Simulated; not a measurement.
## W(110) / 4.5 Å vacuum / W(110): how long must the leads be?: cost of one run

unnamed code; plane-wave DFT, PBE, PAW files; density and current solved under bias between two reservoirs (Landauer), atoms on ideal sites. The cell holds 32 atoms.

Input file input.yaml:

```yaml
crystal:
  lattice:
    - [1.5824, -2.2378515411, 0.0]
    - [1.5824, 2.2378515411, 0.0]
    - [0.0, 0.0, 85.635546233]
  atoms:
    - { symbol: W, position: [0.0, 0.0, 0.0817417569] }
    - { symbol: W, position: [0.5, 0.5, 0.1078740307] }
    - { symbol: W, position: [0.0, 0.0, 0.1340063045] }
[... 23 atom lines left out ...]
    - { symbol: W, position: [0.5, 0.5, 0.7875968741] }
    - { symbol: W, position: [0.0, 0.0, 0.8137291479] }
    - { symbol: W, position: [0.5, 0.5, 0.8398614217] }
    - { symbol: W, position: [0.0, 0.0, 0.8659936955] }
    - { symbol: W, position: [0.5, 0.5, 0.8921259693] }
    - { symbol: W, position: [0.0, 0.0, 0.9182582431] }
kpoints:
  mp_grid: { grid: [7, 7, 1] }
hamiltonian:
  xc: pbe
scf:
  occupations: { method: fermi_dirac, width: 0.1 }
  max_iter: 80
output:
  current_voltage:
    leads: [[7, 9], [23, 25]]
    bias: [0.5]
    kmesh: [16, 16]
    de: 0.036
    electrode_ends: [15, 16]
  write_potential: true
  write_density: true
  volumetric_format: npy
```

Started as:

```console
$ dft run input.yaml --threads 4 --pin off --max-ram 15360MiB --backend cpu --events-out ev --progress --plain --runs-dir out
```

The cutoff in use is 420 eV. For reference, a run of the same kind (22 atoms, 16 k-points, 185 bands and 8,885 plane waves; 8 SCF cycles) took 8 min and 5.1 GiB on the same hardware.

**Question.** How long does this run take on 4 threads of Arm Neoverse V2, shared host, and how much memory does it need?

A cutoff of 420 eV is a sphere of radius 10.5 Å⁻¹, so a cell of 607 Å³ holds about V·G³/6π² = 11,853 plane waves. At two electrons a band, the 448 electrons need 224 bands, and 45 more are carried. Symmetry cuts the 7×7×1 mesh from 49 to 16 points. The run has 16 k-points, 269 bands and 12,033 plane waves. Taking the work of a cycle as k-points × spins × bands × plane waves, that is 2 times the reference, or 16 min at the reference's 8 cycles. The run needed as many. One copy of the wavefunctions takes 0.77 GiB at 16 bytes a coefficient, against 0.39 GiB in the reference; grids, projectors and work arrays come on top. Measured: about 18 min, with a peak of 9.2 GiB. The estimate holds within 25 %.

[Logs are printed without paths, hosts, clocks, repeated set-up lines and the standing remarks that a program may print on its own settings, such as how far it seeks lower states.]

[Hosts, paths, dates, database ids (printed as entryN), source tags and the programs' standing remarks are cut or masked in the printed files.]
